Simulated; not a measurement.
# Ta chain started as a dimerised line: one chain at several levels of theory, part 2 of 4

Wanted: the relaxed geometry and the open channels of the Ta chain started as a dimerised line, by several methods.

DFT PBE, plane waves, PAW; relaxation of a chain's period (the session's first sound run).

So far. Step 2 (The relaxed wire, level PBE, cutoff 420 eV): The cell's length comes to 5.008 Å with an absolute moment of 2.03 μB a cell. That is -22 % against the start, more than a small adjustment.

**3. The wire at its relaxed period, level PBE, cutoff 420 eV**

This step: DFT PBE, plane waves, PAW; channels and complex bands of a perfect chain.

At the relaxed period the Bloch states of the perfect chain are found at each energy: those that move forward count the open channels, and those that decay describe how a disturbance dies away inside the wire itself. An energy step of 0.035 eV is under the 0.039 eV that the program asks for its thermal average at 300 K.

File input.yaml:

```yaml
crystal:
  lattice:
    - [7.5, 0.0, 0.0]
    - [0.0, 7.5, 0.0]
    - [0.0, 0.0, 5.007608211]
  atoms:
    - { symbol: Ta, position: [0.5, 0.5, 0.009808663], spin: 0.36 }
    - { symbol: Ta, position: [0.5, 0.5, 0.440191337], spin: 0.36 }
magnetization:
  spin_polarized: true
kpoints:
  mp_grid: { grid: [1, 1, 16] }
  band_path: { path: ["Γ", Z], npoints: 60 }
scf:
  occupations: { method: fermi_dirac, width: 0.05 }
hamiltonian:
  xc: pbe
output:
  transmission:
    e_range: [-2, 2]
    de: 0.035
    kmesh: [1, 1]
    reduced_basis: true
    leads: [[0, 0]]
  dos: { projected: true, e_range: [-6, 4] }
  write_potential: true
  write_density: true
  volumetric_format: npy
  elf: true
```

The run is started by

```
$ dft run input.yaml --threads 4 --pin off --max-ram 8192MiB --backend cpu --events-out ev --progress --plain --runs-dir out
```

Numbers of over 12 decimals in the logs are rounded to 6 here.

Output:

```text
[...]
Crystal: 2 atoms, lattice volume = 281.678 Å³
Basis set: ecut = 420 eV, 5529 PW (Γ)
Bands: 18, of which v1, the nominal top of the filled ones, is band 13 counted from 1 (12 counted from 0)
Symmetry: 16 space group operations
[...]
k-points: 9 of 16
[...]
Starting moments: Σ|m| = 0.72 μB on 2 of 2 sites
[...]
SCF iter   1: F=—  HF=-19853.694621 eV  |F-HF|=—  |Δ(HF+E_count)|=         —  Δρ=1.79e-2 (↑1.54e-2 ↓1.79e-2)  dr2=5.39e0  dr2_m=9.10e-2  M=1.518 μB ∫|m|=1.518 μB  β_m=0.30  ethr=3.10e-3  ⟨swp⟩=6.7  Hψ=1564  notcnv=0
[...]
SCF iter  10: F=-19854.607299 eV  HF=-19854.607299 eV  |F-HF|=2.55e-11  |Δ(HF+E_count)|=   4.43e-9  Δρ=1.76e-7 (↑1.37e-7 ↓1.76e-7)  dr2=8.57e-11  dr2_m=4.83e-11  M=1.975 μB ∫|m|=2.030 μB  ethr=3.30e-12  ⟨swp⟩=3.0  Hψ=764  notcnv=0
SCF 1 converged in 10 iterations: F = -19854.607299 eV  dr2 = 8.57e-11
[...]
transmission: 14 of 84 steps passed
transmission: 21 of 84 steps passed
[...]
transmission: 84 of 84 steps passed
WARN: The output density's exchange-correlation potential varies sharply where the density is thin. Do not read a vacuum level from v_tot or v_xc, or from such a field of the output density. On a cell that repeats whose density bears no net charge and no dipole along the vacuum's axis use v_es (v_loc + v_h of the components); under efield.dipole_correction with no amplitude use v_es + v_field, which holds any externa [...]
NSCF: frozen V_eff on 61 k-points
Second SCF, for the conductance: iteration 1, dr2 9.531e-6 eV
Second SCF, for the conductance: iteration 2, dr2 5.299e-6 eV
Second SCF, for the conductance: iteration 3, dr2 2.162e-7 eV
Second SCF, for the conductance: iteration 4, dr2 4.623e-8 eV
Second SCF, for the conductance: iteration 5, dr2 7.000e-9 eV
transmission: 14 of 84 steps passed
transmission: 21 of 84 steps passed
[...]
transmission: 84 of 84 steps passed
SCF converged after 10 iterations
Magnetization: 1.9754 μB (13.9877 up, 12.0123 down)
Absolute magnetization: 2.0298 μB (∫|ρ↑−ρ↓|, with the PAW one-centre terms)
[...]
Per-site moments (μB) at R_I (Å): [(0.357075, 0.889015), (0.357075, 0.889015)]
Free energy (F): -19854.607299 eV
[...]
Internal energy: -19854.601340 eV  (E = F + TS)
E sigma→0 (E₀):  -19854.604320 eV
Entropy (-TS):   -0.005959 eV (-2.980 meV/atom)
Fermi energy:    -0.730623 eV
[...]
--- Band table (eV; the first three rows and the last of 18) ---
  k-point 0 ↑: bands = [... 9 lower, -3.0872, -3.0872, -2.7327, -1.3681, -1.3222, 0.6773, 0.6773, 0.8298, ... 1 higher]
  k-point 1 ↑: bands = [... 9 lower, -3.0580, -3.0580, -2.7044, -1.3554, -1.3100, 0.6708, 0.6708, 0.7446, ... 1 higher]
  k-point 2 ↑: bands = [... 9 lower, -2.9718, -2.9718, -2.6186, -1.3181, -1.2740, 0.5205, 0.6477, 0.6477, ... 1 higher]
  k-point 8 ↓: bands = [... 9 lower, -1.7270, -1.5417, -1.5417, -0.0588, -0.0079, 0.2265, 0.2265, 0.4792, ... 1 higher]
--- Transmission ---
  basis      : 497 plane waves across, 7 finite elements along
  points     : 1, standing for a mesh of 1 x 1
  filling    : by a second SCF (5 iterations) under fermi_dirac of width 0.025852 eV on a mesh of 1 x 1 x 37, whose Fermi level is -0.728105 eV
  energies   : 115 from -2.000000 to 1.990000 eV about the Fermi level, 0.035000 eV apart; the leads are filled to 0.000000 eV, and channels, transmission and decay are at -0.005000 eV
  crystal 0  : Ta2, at the sites [0, 0], period 5.0076 Å: whole cells are its period
    offset         : up to 0.0000 Å between an atom of the period and one for which it stands
    filled         : 0.1 meV under the level at which it is neutral
    channels       : 0.000000e0 up, 0.000000e0 down
    conductance    : 3.9771e11 S/m² at 300 K; may be off by some 0.4 % by where its bands' edges are placed, 0.1 % from the distance to neutral
    slowest decay  : 0.1053 /Å at (0.0000, 0.0000)
```

Run time: 2.2 min. Hardware: 4 threads of Intel Xeon 6975P-C (Granite Rapids), shared host; peak memory 0.86 GiB; 4.7 min of CPU time.

The column dr2 measures how far the density is from self-consistency, as an energy; F and HF (Harris–Foulkes) agree once it is small.

Numbers from this step:

| Property | Result |
| --- | --- |
| energy at zero smearing | -19854.6043 eV |
| channels at the energy nearest the Fermi level, spin up | 0 |
| channels at the energy nearest the Fermi level, spin down | 0 |
| conductance of the lead as this run defines it | 0.002887 G₀ |
| slowest decay in the lead at the energy nearest the Fermi level | 0.1053 Å⁻¹ |
| band gap | 0.302 eV |

The open channels of the lead by energy, zero at the Fermi level:

| energy (eV) | spin up | spin down |
| --- | --- | --- |
| -2.000 | 4 | 3 |
| -1.895 | 4 | 3 |
| -1.790 | 3 | 3 |
| -1.685 | 3 | 3 |
| -1.615 | 3 | 3 |
| -1.510 | 3 | 3 |
| -1.405 | 3 | 3 |
| -1.300 | 4 | 4 |
| -1.195 | 2 | 4 |
| -1.090 | 0 | 4 |
| -0.985 | 0 | 4 |
| -0.915 | 0 | 4 |
| -0.810 | 0 | 4 |
| -0.705 | 0 | 2 |
| -0.600 | 1 | 0 |
| -0.495 | 2 | 0 |
| -0.390 | 2 | 0 |
| -0.285 | 2 | 0 |
| -0.215 | 2 | 0 |
| -0.110 | 0 | 0 |
| -0.005 | 0 | 0 |
| 0.100 | 0 | 0 |
| 0.205 | 0 | 1 |
| 0.310 | 0 | 2 |
| 0.415 | 2 | 2 |
| 0.485 | 2 | 2 |
| 0.590 | 2 | 2 |
| 0.695 | 2 | 1 |
| 0.800 | 4 | 0 |
| 0.905 | 4 | 2 |
| 1.010 | 4 | 4 |
| 1.115 | 5 | 4 |
| 1.185 | 5 | 4 |
| 1.290 | 5 | 3 |
| 1.395 | 5 | 3 |
| 1.500 | 3 | 3 |
| 1.605 | 2 | 3 |
| 1.710 | 2 | 3 |
| 1.815 | 0 | 4 |
| 1.885 | 0 | 3 |

Spin up; the slowest values at each energy, most degenerate partners merged, listed up to 1.5 1/Å. Im kz of the slowest decaying states against energy, zero at the Fermi level:

| energy (eV) | decay 1 (Å⁻¹) | decay 2 (Å⁻¹) | decay 3 (Å⁻¹) | decay 4 (Å⁻¹) |
| --- | --- | --- | --- | --- |
| -2.0000 | 0.728 | 0.748 | 1.13 | 1.21 |
| -1.7550 | 0.0356 | 0.667 | 0.687 | 1.10 |
| -1.5100 | 0.0644 | 0.597 | 0.619 | 1.06 |
| -1.2650 | 0.513 | 0.538 | 1.03 | 1.13 |
| -0.9850 | 0.0878 | 0.136 | 0.390 | 0.420 |
| -0.7400 | 0.118 | 0.171 | 0.213 | 0.262 |
| -0.4950 | 0.127 | 0.188 | 0.915 | 1.03 |
| -0.2500 | 0.122 | 0.192 | 0.874 | 0.999 |
| -0.0050 | 0.105 | 0.168 | 0.172 | 0.186 |
| 0.2400 | 0.0672 | 0.166 | 0.220 | 0.225 |
| 0.4850 | 0.126 | 0.221 | 0.230 | 0.730 |
| 0.7650 | 0.175 | 0.190 | 0.661 | 0.852 |
| 1.0100 | 0.0131 | 0.0704 | 0.587 | 0.813 |
| 1.2550 | 0.0498 | 0.483 | 0.771 | 1.01 |
| 1.5000 | 0.0563 | 0.289 | 0.727 | 0.977 |
| 1.7450 | 0.0504 | 0.110 | 0.341 | 0.680 |

Spin down; the slowest values at each energy, most degenerate partners merged, listed up to 1.5 1/Å. Im kz of the slowest decaying states against energy, zero at the Fermi level:

| energy (eV) | decay 1 (Å⁻¹) | decay 2 (Å⁻¹) | decay 3 (Å⁻¹) | decay 4 (Å⁻¹) |
| --- | --- | --- | --- | --- |
| -2.000 | 0.386 | 0.874 | 0.899 | 1.17 |
| -1.790 | 0.310 | 0.835 | 0.861 | 1.15 |
| -1.615 | 0.230 | 0.801 | 0.827 | 1.13 |
| -1.405 | 0.0423 | 0.757 | 0.784 | 1.10 |
| -1.195 | 0.709 | 0.737 | 1.08 | 1.14 |
| -0.985 | 0.657 | 0.687 | 1.05 | 1.12 |
| -0.810 | 0.609 | 0.641 | 1.02 | 1.10 |
| -0.600 | 0.0481 | 0.112 | 0.545 | 0.579 |
| -0.390 | 0.0977 | 0.146 | 0.469 | 0.507 |
| -0.215 | 0.114 | 0.160 | 0.391 | 0.435 |
| -0.005 | 0.122 | 0.168 | 0.263 | 0.323 |
| 0.205 | 0.116 | 0.12 | 0.167 | 0.870 |
| 0.415 | 0.109 | 0.156 | 0.833 | 0.936 |
| 0.590 | 0.0906 | 0.138 | 0.800 | 0.911 |
| 0.800 | 0.0453 | 0.0985 | 0.114 | 0.136 |
| 1.010 | 0.190 | 0.191 | 0.713 | 0.847 |
| 1.185 | 0.202 | 0.210 | 0.670 | 0.818 |
| 1.395 | 0.0532 | 0.190 | 0.206 | 0.612 |
| 1.605 | 0.0658 | 0.149 | 0.174 | 0.539 |
| 1.815 | 0.0675 | 0.0899 | 0.427 | 0.707 |

The electronic bands at the labelled points (eV, zero at the Fermi level):

| point | up 13 | up 14 | up 15 | up 16 | down 11 | down 12 | down 13 | down 14 |
| --- | --- | --- | --- | --- | --- | --- | --- | --- |
| Γ | -0.64 | -0.59 | 1.41 | 1.41 | -2.01 | -1.40 | 0.15 | 0.23 |
| halfway | -0.45 | -0.41 | 0.65 | 1.24 | -1.55 | -1.00 | 0.36 | 0.43 |
| Z | -0.18 | -0.15 | 0.70 | 0.70 | -0.81 | -0.81 | 0.67 | 0.72 |

Spin density in the ca plane at fractional y = 0.500, with atoms of Ta within 0.2 Å of it.

Ten even steps from '0' (-0.01 e/Å³) to '9' (0.19 e/Å³), each cell a mean:
```
00000000000000
00000000000000
00000000000000
00000000000000
11111111000001
21111111100011
43222342100013
85223685100025
74101474000014
31000131000001
42000242000002
95212695100016
64223563100014
22212222100012
11111111100011
11111100000000
00000000000000
00000000000000
00000000000000
00000000000000
```
Columns run along c (5.0 Å), rows up along a (7.5 Å). Atoms in or near the plane, at fractional coordinates: Ta at (0.01, 0.50), Ta at (0.44, 0.50).

Valence density in the ca plane at fractional y = 0.500, with atoms of Ta within 0.2 Å of it. It is the smooth field of the valence electrons, not physical close to the nuclei.

Values in e/Å³, 20 rows by 14 columns, each cell a mean:
```
0.0 0.0 0.0 0.0 0.0 0.0 0.0 0.0 0.0 0.0 0.0 0.0 0.0 0.0
0.0 0.0 0.0 0.0 0.0 0.0 0.0 0.0 0.0 0.0 0.0 0.0 0.0 0.0
0.0 0.0 0.0 0.0 0.0 0.0 0.0 0.0 0.0 0.0 0.0 0.0 0.0 0.0
0.0 0.0 0.0 0.0 0.0 0.0 0.0 0.0 0.0 0.0 0.0 0.0 0.0 0.0
0.0 0.0 0.0 0.0 0.0 0.0 0.0 0.0 0.0 0.0 0.0 0.0 0.0 0.0
0.1 0.1 0.1 0.1 0.1 0.1 0.1 0.1 0.0 0.0 0.0 0.0 0.1 0.1
0.2 0.2 0.2 0.2 0.2 0.2 0.2 0.2 0.1 0.1 0.1 0.1 0.1 0.2
1.4 1.0 0.6 0.4 0.6 1.1 1.4 1.0 0.4 0.2 0.2 0.2 0.5 1.1
4.0 3.2 1.5 0.8 1.7 3.4 4.0 3.3 1.3 0.4 0.3 0.5 1.6 3.5
3.6 4.2 2.3 1.2 2.7 4.2 3.6 4.3 2.2 0.6 0.4 0.7 2.6 4.3
4.2 3.9 2.0 1.0 2.3 4.1 4.2 4.1 1.8 0.5 0.3 0.6 2.2 4.2
2.7 1.9 0.9 0.6 1.0 2.1 2.7 2.0 0.8 0.3 0.2 0.3 0.9 2.2
0.6 0.4 0.3 0.3 0.3 0.5 0.6 0.4 0.2 0.1 0.1 0.2 0.2 0.4
0.1 0.1 0.1 0.1 0.1 0.1 0.1 0.1 0.1 0.1 0.1 0.1 0.1 0.1
0.0 0.1 0.1 0.1 0.1 0.1 0.0 0.0 0.0 0.0 0.0 0.0 0.0 0.0
0.0 0.0 0.0 0.0 0.0 0.0 0.0 0.0 0.0 0.0 0.0 0.0 0.0 0.0
0.0 0.0 0.0 0.0 0.0 0.0 0.0 0.0 0.0 0.0 0.0 0.0 0.0 0.0
0.0 0.0 0.0 0.0 0.0 0.0 0.0 0.0 0.0 0.0 0.0 0.0 0.0 0.0
0.0 0.0 0.0 0.0 0.0 0.0 0.0 0.0 0.0 0.0 0.0 0.0 0.0 0.0
0.0 0.0 0.0 0.0 0.0 0.0 0.0 0.0 0.0 0.0 0.0 0.0 0.0 0.0
```
Columns run along c (5.0 Å), rows up along a (7.5 Å). Atoms in or near the plane, at fractional coordinates: Ta at (0.01, 0.50), Ta at (0.44, 0.50).

Electrostatic potential energy in the ca plane at fractional y = 0.500, with atoms of Ta within 0.2 Å of it. With pseudopotentials it is smooth inside the atoms' cores, unlike the true potential.

Ten even steps from '0' (-69 eV) to '9' (3 eV), each cell a mean:
```
99999999999999
99999999999999
99999999999999
99999999999999
99999999999999
99999999999999
88999888999998
56887656899976
13675213689852
00464000588740
01564101588741
35786435789864
78898777899987
99999999999999
99999999999999
99999999999999
99999999999999
99999999999999
99999999999999
99999999999999
```
Columns run along c (5.0 Å; values clipped at the 3rd and 97th percentile), rows up along a (7.5 Å). Atoms in or near the plane, at fractional coordinates: Ta at (0.01, 0.50), Ta at (0.44, 0.50).

By hand: the program gives 3.9771 × 10^11 S/m² over the cell's cross-section of 56.25 Å² = 5.625 × 10^-19 m², so one cell conducts 2.237 × 10^-7 S. Divided by G0 = 2e²/h = 7.748 × 10^-5 S this is 0.00289 G0, a resistance of 4470 kΩ.

At the computed energy nearest the Fermi level there are 0 spin-up and 0 spin-down channels, and the thermal average gives 0.00289 G₀; the gap is 0.30 eV.

**4. The relaxed wire**

This step: DFT RPBE, plane waves, PAW; relaxation of a chain's period.

The relaxation is repeated under another functional. RPBE strengthens the exchange enhancement and tends to longer, weaker bonds than PBE.

input.yaml, the sections that differ from step 3:

```yaml
crystal:
  lattice:
    - [7.5, 0.0, 0.0]
    - [0.0, 7.5, 0.0]
    - [0.0, 0.0, 6.46]
  atoms:
    - { symbol: Ta, position: [0.5, 0.5, 0.0], spin: 2.0 }
    - { symbol: Ta, position: [0.5, 0.5, 0.45], spin: 2.0 }
kpoints:
  mp_grid: { grid: [1, 1, 13] }
hamiltonian:
  xc: rpbe
relax:
  cell: { fix: [a, b, alpha, beta, gamma] }
  max_steps: 60
# magnetization, scf: as in step 3
# output: removed
```

Output:

```text
[...]
Crystal: 2 atoms, lattice volume = 363.375 Å³
Basis set: ecut = 420 eV, 7069 PW (Γ), exchange–correlation on 108×108×90 points (8 copies of the dense FFT grid, shifted against one another)
Bands: 19, of which v1, the nominal top of the filled ones, is band 13 counted from 1 (12 counted from 0)
Symmetry: 16 space group operations
[...]
0.000000      -0.289613       0.000000
        0.000000       0.000000       0.026228
  P = ⅓ Tr σ = -0.1843 GPa (-1.843 kbar)
--- Relaxed structure (9 steps of the walk, 8 accepted, 1 SCFs on fresh bases) ---
[...]
cell:  # Å, volume = 284.3398 Å³
    - [7.5, 0.0, 0.0]
    - [0.0, 7.5, 0.0]
    - [0.0, 0.0, 5.054929]
  atoms:
    - { symbol: Ta, position: [0.5, 0.5, 0.011178] }
    - { symbol: Ta, position: [0.5, 0.5, 0.438822] }
[key lines of the parts left out:]
SCF converged after 5 iterations
Magnetization: 1.9923 μB (13.9962 up, 12.0038 down)
Free energy (F): -19880.269659 eV
Fermi energy:    -0.623726 eV
```

The job ended after 32 s (4 threads; peak memory 0.71 GiB; 70 s of CPU time).

Relaxation path:

| step | energy less that of the first step (eV) | largest force component (eV/Å) | pressure (GPa) | volume (Å³) |
| --- | --- | --- | --- | --- |
| 1 | 0.0000 | 0.4484 | -1.02 | 363.37 |
| 2 | -0.3180 | 1.8346 | -1.80 | 345.67 |
| 3 | -1.2235 | 2.4748 | -1.82 | 327.79 |
| 4 | -2.0240 | 0.7888 | -0.75 | 309.71 |
| 5 | -2.2553 | 0.2227 | -0.53 | 292.35 |
| 6 | -2.2137 | 0.6899 | 0.83 | 274.64 |
| 7 | -2.2843 | 0.4344 | -0.43 | 285.92 |
| 8 | -2.2896 | 0.0231 | -0.21 | 284.63 |
| 9 | -2.2896 | 0.0080 | -0.18 | 284.34 |
| 10* | -2.2888 | 0.0087 | -0.18 | 284.34 |

Relaxation steps marked * repeat the geometry before them on a plane-wave basis chosen anew for their cell, so energy and pressure can jump there. Relaxation step 6 was tried and not accepted.

The run keeps the 16 symmetry operations that it works with, so distortions that break them were not tested.

| cell as run | before | after | change |
| --- | --- | --- | --- |
| c (Å) | 6.460 | 5.055 | -21.8 % |

The atoms that moved most (Å, along periodic axes as changes of fractional coordinates times the final cell, across vacuum about the mean position):

| atom | dx | dy | dz | length |
| --- | --- | --- | --- | --- |
| Ta1 | 0.000 | 0.000 | 0.057 | 0.057 |
| Ta2 | 0.000 | 0.000 | -0.057 | 0.057 |

Final coordinates:

```cif
data_structure
_symmetry_space_group_name_H-M 'P 1'
_symmetry_Int_Tables_number 1
_cell_length_a 7.5000
_cell_length_b 7.5000
_cell_length_c 5.0549
_cell_angle_alpha 90.000
_cell_angle_beta 90.000
_cell_angle_gamma 90.000
_cell_volume 284.34
loop_
_atom_site_label
_atom_site_type_symbol
_atom_site_fract_x
_atom_site_fract_y
_atom_site_fract_z
_atom_site_occupancy
Ta1 Ta 0.50000 0.50000 0.01118 1
Ta2 Ta 0.50000 0.50000 0.43882 1
```

The cell's length comes to 5.055 Å, +0.9 % against the first run, with an absolute moment of 2.06 μB a cell. That is -22 % against the start, more than a small adjustment.

The cell shrank by 21.8 % in its periodic edges. From the first step to the last the energy fell by 2.289 eV, across changes of basis, and the largest move was 0.06 Å (Ta1 and 1 other atom alike).

**5. The perfect wire, level RPBE, cutoff 420 eV**

This step: DFT RPBE, plane waves, PAW; channels and complex bands of a perfect chain.

The channels are counted again under RPBE, at the period that it gave.

File input.yaml:

```yaml
crystal:
  lattice:
    - [7.5, 0.0, 0.0]
    - [0.0, 7.5, 0.0]
    - [0.0, 0.0, 5.0549291513]
  atoms:
    - { symbol: Ta, position: [0.5, 0.5, 0.011177841], spin: 0.36 }
    - { symbol: Ta, position: [0.5, 0.5, 0.438822159], spin: 0.36 }
magnetization:
  spin_polarized: true
kpoints:
  mp_grid: { grid: [1, 1, 16] }
  band_path: { path: ["Γ", Z], npoints: 60 }
scf:
  occupations: { method: fermi_dirac, width: 0.05 }
hamiltonian:
  xc: rpbe
output:
  transmission:
    e_range: [-2, 2]
    de: 0.035
    kmesh: [1, 1]
    reduced_basis: true
    leads: [[0, 0]]
  dos: { projected: true, e_range: [-6, 4] }
```

Output:

```text
[...]
Crystal: 2 atoms, lattice volume = 284.340 Å³
Basis set: ecut = 420 eV, 5577 PW (Γ)
Bands: 18, of which v1, the nominal top of the filled ones, is band 13 counted from 1 (12 counted from 0)
Symmetry: 16 space group operations
[...]
k-points: 9 of 16
[...]
Starting moments: Σ|m| = 0.72 μB on 2 of 2 sites
[...]
--- Transmission ---
  basis      : 497 plane waves across, 7 finite elements along
  points     : 1, standing for a mesh of 1 x 1
[...]
crystal 0  : Ta2, at the sites [0, 0], period 5.0549 Å: whole cells are its period
[...]
filled         : 0.4 meV under the level at which it is neutral
    channels       : 0.000000e0 up, 0.000000e0 down
[...]
slowest decay  : 0.1033 /Å at (0.0000, 0.0000)
[key lines of the parts left out:]
SCF converged after 10 iterations
Magnetization: 1.9924 μB (13.9962 up, 12.0038 down)
Free energy (F): -19880.269896 eV
Fermi energy:    -0.624002 eV
```

Wall time 2.3 min (4 threads); peak memory 1 GiB.

Table of open channels of the lead by energy, zero at the Fermi level:

| energy (eV) | spin up | spin down |
| --- | --- | --- |
| -2.000 | 3 | 1 |
| -1.895 | 4 | 3 |
| -1.790 | 3 | 3 |
| -1.685 | 3 | 3 |
| -1.615 | 3 | 3 |
| -1.510 | 3 | 3 |
| -1.405 | 3 | 3 |
| -1.300 | 2 | 4 |
| -1.195 | 0 | 4 |
| -1.090 | 0 | 4 |
| -0.985 | 0 | 4 |
| -0.915 | 0 | 4 |
| -0.810 | 0 | 2 |
| -0.705 | 0 | 2 |
| -0.600 | 2 | 0 |
| -0.495 | 2 | 0 |
| -0.390 | 2 | 0 |
| -0.285 | 2 | 0 |
| -0.215 | 1 | 0 |
| -0.110 | 0 | 0 |
| -0.005 | 0 | 0 |
| 0.100 | 0 | 0 |
| 0.205 | 0 | 0 |
| 0.310 | 0 | 2 |
| 0.415 | 2 | 2 |
| 0.485 | 2 | 2 |
| 0.590 | 2 | 2 |
| 0.695 | 2 | 2 |
| 0.800 | 4 | 0 |
| 0.905 | 3 | 2 |
| 1.010 | 5 | 4 |
| 1.115 | 5 | 3 |
| 1.185 | 5 | 3 |
| 1.290 | 5 | 3 |
| 1.395 | 3 | 3 |
| 1.500 | 2 | 3 |
| 1.605 | 2 | 3 |
| 1.710 | 0 | 3 |
| 1.815 | 0 | 3 |
| 1.885 | 0 | 2 |

At the computed energy nearest the Fermi level there are 0 spin-up and 0 spin-down channels, and the thermal average gives 3.3e-4 G₀; the gap is 0.42 eV.

Between step 3 and this run (RPBE and another cell) the value for the conductance of the lead as this run defines it moves from 0.00289 G₀ to 3.3e-4 G₀ (-89 %).

(Part 2 of 4 ends here.)

[Logs are printed without paths, hosts, clocks, repeated set-up lines and the standing remarks that a program may print on its own settings, such as how far it seeks lower states.]

[Hosts, paths, dates, database ids (printed as entryN), source tags and the programs' standing remarks are cut or masked in the printed files.]
